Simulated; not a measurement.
# 1T-CaClI bilayer, AB: dipole of the cell against applied field, fitted and tested on a withheld row

System: 1T-CaClI bilayer, AB, 2 I, 2 Ca and 2 Cl in the cell. Cell as run: a = 4.263, b = 4.263, c = 27.507 Å, angles 90.0, 90.0, 120.0°, 6 atoms. From the study “1T-CaClI bilayer (AB) in a perpendicular field”.

Method: plane-wave DFT, PBE-D4, built-in PAW; response to a field along the normal, atoms held. The program's warnings: xc potential rough in thin density. Semilocal functionals give gaps that are too small, and excitons are not included. The field series itself is without spin-orbit coupling.

Computed values, one withheld:

```csv
applied field (V/Å),dipole of the cell (e·Å)
-0.05,0.0498
0,0.0877
0.05,?
0.1,0.1637
0.2,0.2396
0.3,0.3156
```

Q: Choose a law, fit it, and give the withheld dipole of the cell (applied field = 0.05 V/Å).

**Law.** In a weak field the induced dipole is proportional to the field, so the points should lie on a straight line whose intercept is the permanent dipole. In symbols, p = c0 + c1 F, with dipole of the cell in e·Å.

**Fit.** Least squares on 5 rows: the means are 0.11 for F and 0.17128 for the value; the sums about the means are Sxx = 0.082 and Sxy = 0.062276. So c1 = Sxy/Sxx = 0.759463 and c0 = 0.17128 − c1 × 0.11 = 0.087739.

```csv
applied field (V/Å),computed,fit,computed − fit
-0.05,0.0498,0.04977,0.00003
0,0.0877,0.08774,-0.00004
0.1,0.1637,0.16369,0.00001
0.2,0.2396,0.23963,-0.00003
0.3,0.3156,0.31558,0.00002
```

The slope, 0.759 e Å²/V, is the response of the cell; times 14.40 eV Å it is a polarisability volume α of 10.9 Å³. Over the cell's area of 15.74 Å², 4πα/A = 8.73 Å, which in a slab model is d (1 − 1/ε).

**Prediction.** At applied field = 0.05 V/Å the law predicts 0.12571 e·Å. The computed value is 0.1257 e·Å, within one unit of its last digit of the prediction. The row lies between fitted rows, so this is an interpolation. The miss is of the size of the rounding of the printed values.

Measured cost of this study's runs, whether or not they are used above (PBE-D4, CaICl, 6 atoms, k-mesh 12×12×1, cutoff 420 eV), all on 4 threads of Intel Xeon 6975P-C (Granite Rapids), shared host:

| run | runs | wall time |
| --- | --- | --- |
| SCF, bands and DOS | 2 | 17 to 20 s each |
| SCF and bands | 4 | 13 to 14 s each |

[Logs are printed without paths, hosts, clocks, repeated set-up lines and the standing remarks that a program may print on its own settings, such as how far it seeks lower states.]

[Hosts, paths, dates, database ids (printed as entryN), source tags and the programs' standing remarks are cut or masked in the printed files.]

[Maps of the electrostatic potential energy from the program leave out the sawtooth potential of an applied field or a dipole correction, so their vacuum need not be flat; planar profiles and work functions include it.]
